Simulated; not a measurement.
# What other settings do to the phonons of Li3ClO (model cell, started as antiperovskite)

Which inputs matter for the phonons of Li3ClO (model cell, started as antiperovskite), and which break the run?

Calculated with an electronic-structure code; DFT PBEsol, scalar-relativistic, plane waves, PAW.

## 1. Set-up

Symmetry: Pm-3m, No. 221, cubic system. The conventional cell has a = 3.840 Å, b = 3.840 Å, c = 3.840 Å, α = 90.00°, β = 90.00°, γ = 90.00°. Nearest to Cl lie 12 Li at 2.72 Å. O has 6 Li at 1.92 Å nearest. Li has 2 O at 1.92 Å and 4 Cl at 2.72 Å and 8 Li at 2.72 Å nearest. Farther neighbours and most contacts between anions are not listed.

## 2. Linear response at the zone centre

The cell comes from relaxations at this level that are not shown. The zone centre comes first: it holds the modes that light can see, as far as symmetry allows. The response to a homogeneous field gives the Born charges and the dielectric tensor.

input.yaml

```yaml
crystal:
  lattice:
    - [3.839609949, 0.0, 0.0]
    - [0.0, 3.839609949, 0.0]
    - [0.0, 0.0, 3.839609949]
  atoms:
    - { symbol: Cl, position: [0.0, 0.0, 0.0] }
    - { symbol: O, position: [0.5, 0.5, 0.5] }
    - { symbol: Li, position: [0.5, 0.5, 0.0] }
    - { symbol: Li, position: [0.5, 0.0, 0.5] }
    - { symbol: Li, position: [0.0, 0.5, 0.5] }
kpoints:
  mp_grid: { grid: [8, 8, 8] }
hamiltonian:
  xc: pbesol
scf:
  occupations: { method: fixed }
output:
  eigenvalues: true
phonons:
  method: dfpt
  dielectric: true
  rigid_motions: translations
```

Launch:

```
$ dft run input.yaml --threads 8 --pin off --max-ram 14336MiB --backend cpu --events-out ev --progress --plain --runs-dir out
```

Numbers of over 12 decimals in the logs are rounded to 6 here.

Output:

```text
Engine: dft, aarch64-unknown-linux-gnu
Pseudopotentials: kind: paw
Pseudopotential: Cl, paw, valence charge 7, recommended cutoff 420 eV (normal), Cl.paw
Pseudopotential: O, paw, valence charge 6, recommended cutoff 420 eV (normal), O.paw
Pseudopotential: Li, paw, valence charge 3, recommended cutoff 420 eV (normal), Li.paw
Functional definition: PBEsol
  exchange = pbesol_x
  correlation = pbesol_c
Crystal: 5 atoms, lattice volume = 56.606 Å³
Basis set: ecut = 420 eV, 1141 PW (Γ), exchange–correlation on 54×54×54 points (8 copies of the dense FFT grid, shifted against one another)
Bands: 16, of which v1, the nominal top of the filled ones, is band 11 counted from 1 (10 counted from 0)
Symmetry: 48 space group operations
k-points: 170 of 512 (irreducible under 2 space group operations, time reversal used)
Non-local potential: Cl, projectors of the file, l = 0: 2, l = 1: 2, l = 2: 2
Non-local potential: O, projectors of the file, l = 0: 2, l = 1: 2, l = 2: 1
Non-local potential: Li, projectors of the file, l = 0: 3, l = 1: 2, l = 2: 1
PAW form: soft (Blöchl's): semilocal exchange-correlation on the pseudo side does not see the compensation charge
PAW frozen core: Cl, regenerated for the run's functional, and the local potential with it (the file was generated under x = pbe(κ = 0.804, μ = 0.219515), c = pbe(β = 0.066725))
PAW frozen core: O, regenerated for the run's functional, and the local potential with it (the file was generated under x = pbe(κ = 0.804, μ = 0.219515), c = pbe(β = 0.066725))
PAW one-centre angular grid: Cl, 110 points (default); XC on 64 Gauss nodes
PAW one-centre angular grid: O, 110 points (default); XC on 64 Gauss nodes
PAW one-centre angular grid: Li, 110 points (default); XC on 64 Gauss nodes
Initial density: superposition of atomic densities (neutral atoms: chi_scale 0, normalization atom), corrected by the library's trained network
Initial wavefunctions: pseudopotential atomic-orbital guess
Functional: x = pbesol(κ = 0.804, μ = 0.123457), c = pbesol(β = 0.046)
SCF iter   1: F=—  HF=-2237.312888 eV  |F-HF|=—  |Δ(HF+E_count)|=         —  Δρ=9.39e-3  dr2=4.43e-2  ethr=1.77e-3  ⟨swp⟩=4.2  Hψ=11874  notcnv=0  defer=222
preconditioner: auto → Resta (q_TF=auto, 2.331 Å⁻¹)  ε∞=3.3  [insulator: Δε(μ)=4.587 eV  Ē_g=13.003 eV  n_scr=18 (ndim 8)  ℏωp=19.7 eV  f_vac=0.000  ε∞_Penn≈3.3]
SCF iter   2: F=—  HF=-2237.299757 eV  |F-HF|=—  |Δ(HF+E_count)|=   1.31e-2  Δρ=3.24e-3  dr2=4.56e-3  ethr=2.01e-4  ⟨swp⟩=2.0  Hψ=5693  notcnv=0  defer=461
SCF iter   3: F=—  HF=-2237.298551 eV  |F-HF|=—  |Δ(HF+E_count)|=   1.21e-3  Δρ=1.07e-3  dr2=6.69e-4  ethr=2.07e-5  ⟨swp⟩=2.0  Hψ=3663  notcnv=0  defer=502
SCF iter   4: F=—  HF=-2237.298431 eV  |F-HF|=—  |Δ(HF+E_count)|=   1.20e-4  Δρ=3.45e-4  dr2=6.35e-5  ethr=3.04e-6  ⟨swp⟩=2.3  Hψ=4514  notcnv=0  defer=397
SCF iter   5: F=—  HF=-2237.298442 eV  |F-HF|=—  |Δ(HF+E_count)|=   1.09e-5  Δρ=5.01e-5  dr2=1.81e-6  ethr=2.89e-7  ⟨swp⟩=2.0  Hψ=4418  notcnv=0  defer=170
SCF iter   6: F=—  HF=-2237.298442 eV  |F-HF|=—  |Δ(HF+E_count)|=   1.48e-7  Δρ=8.37e-6  dr2=3.45e-8  ethr=8.21e-9  ⟨swp⟩=2.0  Hψ=3714  notcnv=0  defer=170
SCF iter   7: F=—  HF=-2237.298442 eV  |F-HF|=—  |Δ(HF+E_count)|=   7.59e-9  Δρ=1.48e-6  dr2=8.82e-10  ethr=1.57e-10  ⟨swp⟩=2.5  Hψ=4129  notcnv=0  defer=170
SCF iter   8: F=-2237.298442 eV  HF=-2237.298442 eV  |F-HF|=2.14e-11  |Δ(HF+E_count)|=   1.11e-9  Δρ=2.01e-7  dr2=1.82e-11  ethr=1.00e-12  ⟨swp⟩=10.9  Hψ=14923  notcnv=0
SCF 1 converged in 8 iterations: F = -2237.298442 eV  dr2 = 1.82e-11
  greatest PAW one-centre occupation: 1.000 electrons in one spin orbital (limit 2), on the Li atom at site 2 (counted from 0), in its partial waves of l = 0
DFPT response loops at Γ: preconditioner auto → none (the input reference at scf.mixing.eps_inf says where Resta's filter doesn't serve); β = 0.50; Broyden in place of MSR1
SCF converged after 8 iterations
Free energy (F): -2237.298442 eV
Harris-Foulkes:  -2237.298442 eV  (|F-HF|=2.14e-11)
Internal energy: -2237.298442 eV  (E = F + TS)
E sigma→0 (E₀):  -2237.298442 eV
Fermi energy:    3.347983 eV
--- Per-component energies (eV) ---
  E_band       = -265.234737
  E_kinetic    = 405.485540
  E_local      = -911.826003  (includes V_loc(G=0)·N_el)
  E_nonlocal   = -21.770420
  E_hartree    = 295.461438
  E_xc         = -213.424326
  E_vxc        = -259.867254  (∫ρ·V_xc dr)
  E_paw        = -853.104040  (= ΣΔE_a)
  E_vpaw       = -68.181984  (= ΣTr[D̂ρ^β])
  E_aug_tail   = 0.002549  (compensation charges beyond the density's cutoff)
  E_ewald      = -938.236900
  E_core_change = 0.113720  (= ΣΔE_core)
  E_smearing   = -0.000000  (= −TS)
  E_closure    = 0.000000  (closes the sum)
  Σ components = -2237.298442   (vs F -2237.298442, Δ=0.00e0)
--- Band table (eV; the first three rows and the last of 170) ---
  k-point 0: bands = [... 7 lower, 0.2262, 2.8031, 2.8031, 2.8031, 8.2859, 10.2303, 10.2303, 15.3370, ... 1 higher]
  k-point 1: bands = [... 7 lower, 0.2998, 2.6844, 2.7353, 2.7353, 8.5557, 10.1416, 10.5947, 14.1380, ... 1 higher]
  k-point 2: bands = [... 7 lower, 0.5021, 2.4771, 2.5428, 2.5428, 9.1266, 9.9426, 11.6042, 13.0928, ... 1 higher]
  k-point 169: bands = [... 7 lower, -0.4154, 2.5702, 2.5702, 2.5702, 12.1674, 12.1674, 12.1674, 12.2420, ... 1 higher]
--- Phonons (Γ-DFPT): 4 representative perturbations + reference, on 170 of 512 k-points (Σ response iterations 13) ---
  k mesh reduced under 2 symmetry operations, with k and −k counted as one. Each operation leaves every solved perturbation unchanged. A smaller set is not considered because the run solves the response to a homogeneous field
  ASR residual: 3.360e-4 → 0.000e0 eV/Å²; symmetrization residual: 9.649e-7 eV/Å²
  ASR residual per site (eV/Å²): 5.56e-5 2.44e-4 3.36e-4 3.36e-4 3.36e-4
  Γ frequencies (cm⁻¹): 0.00 0.00 0.00 151.07 151.07 151.07 223.75 223.75 223.75 372.06 372.06 372.06 557.58 557.58 557.58
  ε∞ (high-frequency dielectric tensor):
        3.235208     0.000000     0.000000
        0.000000     3.235208     0.000000
        0.000000     0.000000     3.235208
  ε⁰ (static dielectric tensor: ions relaxed, cell fixed):
       15.300738     0.000000     0.000000
        0.000000    15.300738     0.000000
        0.000000     0.000000    15.300738
  ε⁰ − ε∞ (ionic part):
       12.065531     0.000000     0.000000
        0.000000    12.065531     0.000000
        0.000000     0.000000    12.065531
  softest optical mode at Γ: 151.07 cm⁻¹; the repairs (sum rule, projections) moved no ω² at Γ by more than (3.71 cm⁻¹)²
  Born effective charges Z* (e; rows j = field, columns β = displacement):
    site 0:
        -1.26630    0.00000    0.00000
        -0.00000   -1.26630    0.00000
         0.00000    0.00000   -1.26630
    site 1:
        -2.02206    0.00000    0.00000
         0.00000   -2.02206    0.00000
         0.00000    0.00000   -2.02206
    site 2:
         1.14696    0.00000    0.00000
        -0.00000    1.14696    0.00000
         0.00000    0.00000    0.99443
    site 3:
         1.14696    0.00000    0.00000
        -0.00000    0.99443    0.00000
         0.00000    0.00000    1.14696
    site 4:
         0.99443    0.00000    0.00000
        -0.00000    1.14696    0.00000
         0.00000    0.00000    1.14696
  Z* charge neutrality: 8.280e-6 e pre-enforcement
  k-mesh period / interband length: 30.7 Å / 1.30 Å = 23.56 at k = (0.0000, -0.5000, -0.5000), direct gap 4.748 eV — 14 or more, which is no proof of convergence
  optical modes at Γ without the LO–TO term, one row a degenerate level:
      ω (cm⁻¹)  modes    IR ((D/Å)²/amu)
        151.07      3            16.5139
        223.75      3             0.0000
        372.06      3            26.7276
        557.58      3            13.6787
  optical modes at Γ + LO–TO along q̂ = [1.0000, 0.0000, 0.0000]:
      ω (cm⁻¹)  modes    IR ((D/Å)²/amu)
        151.07      2            11.0093
        223.21      1             0.8423
        223.75      3             0.0000
        372.06      2            17.8184
        469.62      1             3.6488
        557.58      2             9.1191
        650.19      1            14.4823
  optical modes at Γ + LO–TO along q̂ = [0.0000, 1.0000, 0.0000]:
      ω (cm⁻¹)  modes    IR ((D/Å)²/amu)
        151.07      2            11.0093
        223.21      1             0.8423
        223.75      3             0.0000
        372.06      2            17.8184
        469.62      1             3.6488
        557.58      2             9.1191
        650.19      1            14.4823
  optical modes at Γ + LO–TO along q̂ = [0.0000, 0.0000, 1.0000]:
      ω (cm⁻¹)  modes    IR ((D/Å)²/amu)
        151.07      2            11.0093
        223.21      1             0.8423
        223.75      3             0.0000
        372.06      2            17.8184
        469.62      1             3.6488
        557.58      2             9.1191
        650.19      1            14.4823
```

It took 12 s on 8 threads of Arm Neoverse V2, shared host; peak memory 0.89 GiB; 79 s of CPU time.

Numbers from this step:

```
gap on the k-mesh                                       : 4.748 eV
volume per atom                                         : 11.32 Å³
sum-rule residual before enforcement                    : 3.36e-4 eV/Å²
miss of the charge sum rule                             : 8.28e-6 e
point group                                             : m-3m
highest optical mode at the zone centre (no LO-TO term) : 557.6 cm⁻¹
lowest optical zone-centre mode                         : 151.1 cm⁻¹
mean high-frequency dielectric constant                 : 3.235
largest Born charge (third of the trace)                : -2.022 e
mean static dielectric constant                         : 15.30
top of the zone-centre spectrum with the field          : 650.2 cm⁻¹
```

Without the LO-TO term. Patterns of degenerate modes are one choice out of their space. The modes at Γ (shares of kinetic energy by element, %):

```tsv
mode	frequency (cm⁻¹)	symmetry	Cl %	O %	Li %
1	0.0	acoustic	49	22	29
2	0.0	acoustic	49	22	29
3	0.0	acoustic	49	22	29
4	151.1	T1u	48	8	45
5	151.1	T1u	48	8	45
6	151.1	T1u	48	8	45
7	223.8	T2u	0	0	100
8	223.8	T2u	0	0	100
9	223.8	T2u	0	0	100
10	372.1	T1u	3	50	46
11	372.1	T1u	3	50	46
12	372.1	T1u	3	50	46
13	557.6	T1u	0	20	80
14	557.6	T1u	0	20	80
15	557.6	T1u	0	20	80
```

Displacements in mode 6 (151.1 cm⁻¹), the largest set to 1:
```
Cl1  0.00  0.71  0.63
O2   0.00 -0.42 -0.38
Li3  0.00 -1.00 -0.58
Li4  0.00 -0.64 -0.90
Li5  0.00 -1.00 -0.90
```

Displacements in mode 13 (557.6 cm⁻¹), the largest set to 1:
```
Cl1  0.00  0.01  0.01
O2   0.00 -0.17 -0.34
Li3  0.00 -0.07  1.00
Li4  0.00  0.50 -0.14
Li5  0.00 -0.07 -0.14
```

Before it was imposed, the acoustic sum rule was missed by 3.4e-4 eV/Å² and the charge sum rule by 8.3e-6 e. Small misses are needed for a sound result but don't prove that mesh and cutoff are converged. The lowest optical mode is real, 151 cm⁻¹.

## 3. Response at finite wavevector

Stability and thermal properties need the whole zone. Linear response on a 4×4×4 q mesh gives force constants as far as a supercell of that size would, and the tensors from the zone-centre run are typed in so that the long-range dipole term is interpolated apart.

input.yaml, the sections that differ from step 2:

```yaml
phonons:
  method: dfpt
  qmesh: [4, 4, 4]
  temperatures: { t_max: 1000, t_step: 50 }
  qpath:
    path:
      - [[0.0, 0.0, 0.0], [0.0, 0.5, 0.0], [0.5, 0.5, 0.0], [0.0, 0.0, 0.0], [0.5, 0.5, 0.5], [0.0, 0.5, 0.0]]
      - [[0.5, 0.5, 0.5], [0.5, 0.5, 0.0]]
    npoints: 10
  non_analytic_term:
    high_frequency_dielectric_tensor: [[3.2352, 0.0, 0.0], [0.0, 3.2352, 0.0], [0.0, 0.0, 3.2352]]
    born_effective_charges:
      - { species: Cl, tensor: [[-1.2663, 0.0, 0.0], [0.0, -1.2663, 0.0], [0.0, 0.0, -1.2663]] }
      - { species: O, tensor: [[-2.0221, 0.0, 0.0], [0.0, -2.0221, 0.0], [0.0, 0.0, -2.0221]] }
      - { species: Li, tensor: [[1.147, 0.0, 0.0], [0.0, 1.147, 0.0], [0.0, 0.0, 0.9944]] }
      - { species: Li, tensor: [[1.147, 0.0, 0.0], [0.0, 0.9944, 0.0], [0.0, 0.0, 1.147]] }
      - { species: Li, tensor: [[0.9944, 0.0, 0.0], [0.0, 1.147, 0.0], [0.0, 0.0, 1.147]] }
    source: "zone-centre run at this cell"
# crystal, kpoints, hamiltonian, scf, output: as in step 2
```

Output:

```text
[...]
Crystal: 5 atoms, lattice volume = 56.606 Å³
Basis set: ecut = 420 eV, 1141 PW (Γ), exchange–correlation on 54×54×54 points (8 copies of the dense FFT grid, shifted against one another)
Bands: 16, of which v1, the nominal top of the filled ones, is band 11 counted from 1 (10 counted from 0)
Symmetry: 48 space group operations
k-points: 35 of 512
[...]
SCF iter   1: F=—  HF=-2237.312780 eV  |F-HF|=—  |Δ(HF+E_count)|=         —  Δρ=9.42e-3  dr2=4.46e-2  ethr=1.77e-3  ⟨swp⟩=4.3  Hψ=2460  notcnv=0  defer=47
[...]
SCF iter   8: F=-2237.298442 eV  HF=-2237.298442 eV  |F-HF|=0.00e0  |Δ(HF+E_count)|=  8.91e-11  Δρ=1.07e-7  dr2=6.43e-12  ethr=1.00e-12  ⟨swp⟩=9.9  Hψ=3010  notcnv=0
SCF 1 converged in 8 iterations: F = -2237.298442 eV  dr2 = 6.43e-12
[...]
NSCF: frozen V_eff on 35 k-points
[...]
DFPT response loops at q = (0, 0, 0) (fractional): preconditioner auto → none (the input reference at scf.mixing.eps_inf says where Resta's filter doesn't serve); β = 0.50; Broyden in place of MSR1
[...]
SCF converged after 8 iterations
Free energy (F): -2237.298442 eV
[...]
Internal energy: -2237.298442 eV  (E = F + TS)
E sigma→0 (E₀):  -2237.298442 eV
Fermi energy:    3.347983 eV
[...]
--- Band table (eV; the first three rows and the last of 35) ---
  k-point 0: bands = [... 7 lower, 0.2262, 2.8031, 2.8031, 2.8031, 8.2859, 10.2303, 10.2303, 15.3370, ... 1 higher]
  k-point 1: bands = [... 7 lower, 0.2998, 2.6844, 2.7353, 2.7353, 8.5557, 10.1416, 10.5947, 14.1380, ... 1 higher]
  k-point 2: bands = [... 7 lower, 0.5021, 2.4771, 2.5428, 2.5428, 9.1266, 9.9426, 11.6042, 13.0928, ... 1 higher]
  k-point 34: bands = [... 7 lower, -0.4154, 2.5702, 2.5702, 2.5702, 12.1674, 12.1674, 12.1674, 12.2420, ... 1 higher]
--- Phonons (Γ-DFPT): 4 representative perturbations + reference (Σ response iterations 13) ---
  ASR residual: 2.891e-4 → 0.000e0 eV/Å²; symmetrization residual: 1.035e-6 eV/Å²
  ASR residual per site (eV/Å²): 7.42e-5 2.25e-4 2.89e-4 2.89e-4 2.89e-4
[...]
--- Phonons (arbitrary-q DFPT): 10 irreducible q on the 4×4×4 mesh ---
  q = [0.0000, 0.0000, 0.0000] (star 1, of the zone-centre solve; hermiticity 2.64e-7, symmetrization 2.18e-13): -0.00 0.00 0.00 151.07 151.07 151.07 223.75 223.75 223.75 372.06 372.06 372.06 557.58 557.58 557.58
  q = [0.0000, 0.0000, 0.2500] (star 6, 9 solved perturbations in 1560 linear systems a pass and spin channel, the states on 200 of 512 k-point pairs; hermiticity 1.40e-7, symmetrization 2.27e-13): 91.35 91.35 129.04 154.03 154.03 235.75 235.75 240.15 252.35 364.65 364.65 488.89 555.97 555.97 623.63
[...]
q = [0.0000, 0.2500, -0.5000] (star 12, 15 solved perturbations on 200 of 512 k-point pairs; hermiticity 1.65e-7, symmetrization 1.29e-14): 123.59 125.35 143.09 145.10 195.88 207.46 256.67 257.63 332.17 365.61 379.05 487.51 528.96 552.90 601.19
[...]
sum rule: each row above includes the acoustic sum rule's correction from the zone centre's row sums; it moved no ω² by more than (3.37 cm⁻¹)²
  mesh force constants: q→R imaginary residual 1.27e-18; ASR residual 2.891e-4 → 0.000e0 eV/Å²; symmetrization residual 1.066e-14 eV/Å²
  interpolated dispersion: 63 rows × 15 modes
  density of states and harmonic sums: on the 16×16×16 q-mesh, interpolated from the force constants of a 4×4×4 supercell (with the dipole–dipole term of supplied tensors)
  largest difference from the sums on the solved wave vectors: F 8.48e-3 eV, S 1.25e-5 and C_V 3.93e-6 eV/K
  zero-point energy: 0.287331 eV/cell   skipped modes (ω ≤ 0): 3   left out of the sums: 4.88e-5 of the cell's modes: C_V's classical limit lies that fraction below 3 k_B per atom; for a crystal, a wire or a layer, F and S can be off by more, and a phonons.interpolated_qmesh denser along its periods is the remedy for the sampling
```

Run time: 2.1 min. Hardware: 8 threads; peak memory 1.3 GiB; 16 min of CPU time.

Numbers from this step:

```
sum-rule residual before enforcement                    : 2.89e-4 eV/Å²
lowest frequency on the path                            : 0 cm⁻¹
highest frequency on the path or at a solved wavevector : 656.7 cm⁻¹
mean frequency                                          : 309 cm⁻¹
Debye temperature (second moment)                       : 651 K
logarithmic mean frequency                              : 262.9 cm⁻¹
lowest mode on the q mesh (acoustic modes at Γ apart)   : 44.82 cm⁻¹
zero-point energy per atom                              : 57.47 meV
heat capacity at 300 K                                  : 20.31 J/(mol atoms K)
vibrational entropy at 300 K                            : 21.76 J/(mol atoms K)
```

Frequencies (cm⁻¹) solved at each irreducible wavevector; negative means imaginary. Frequencies by wavevector, by row:

```tsv
q in reciprocal lattice units	star	mode 1	mode 2	mode 3	mode 4	mode 13	mode 14	mode 15
0 0 0	1	0	0	0	151.1	557.6	557.6	557.6
0 0 0.25	6	91.3	91.3	129	154	556	556	623.6
0 0 -0.5	3	127.2	127.2	157.7	157.7	554.4	554.4	564
0 0.25 0.25	12	97.5	115.2	148.7	159.1	514.2	554.4	623.1
0 0.25 -0.5	12	123.6	125.3	143.1	145.1	529	552.9	601.2
0 -0.5 -0.5	3	64.2	119.9	119.9	123.3	489.4	551.5	620
0.25 0.25 0.25	8	116.5	116.5	141.3	157.1	513.6	513.6	635.1
0.25 0.25 -0.5	12	122.2	132.4	137.1	137.9	484.3	513	635.6
0.25 -0.5 -0.5	6	55.4	133.9	133.9	135.8	445.7	498.2	649.1
-0.5 -0.5 -0.5	1	44.8	44.8	44.8	146.6	445.8	445.8	656.7
```

Symmetry leaves 10 wavevectors to solve. The lowest mode among them, the acoustic zeros apart, lies at q = (-0.5, -0.5, -0.5) and is real, 44.8 cm⁻¹.

(Part 1 of 2 ends here.)

[Logs are printed without paths, hosts, clocks, repeated set-up lines and the standing remarks that a program may print on its own settings, such as how far it seeks lower states.]

[Hosts, paths, dates, database ids (printed as entryN), source tags and the programs' standing remarks are cut or masked in the printed files.]
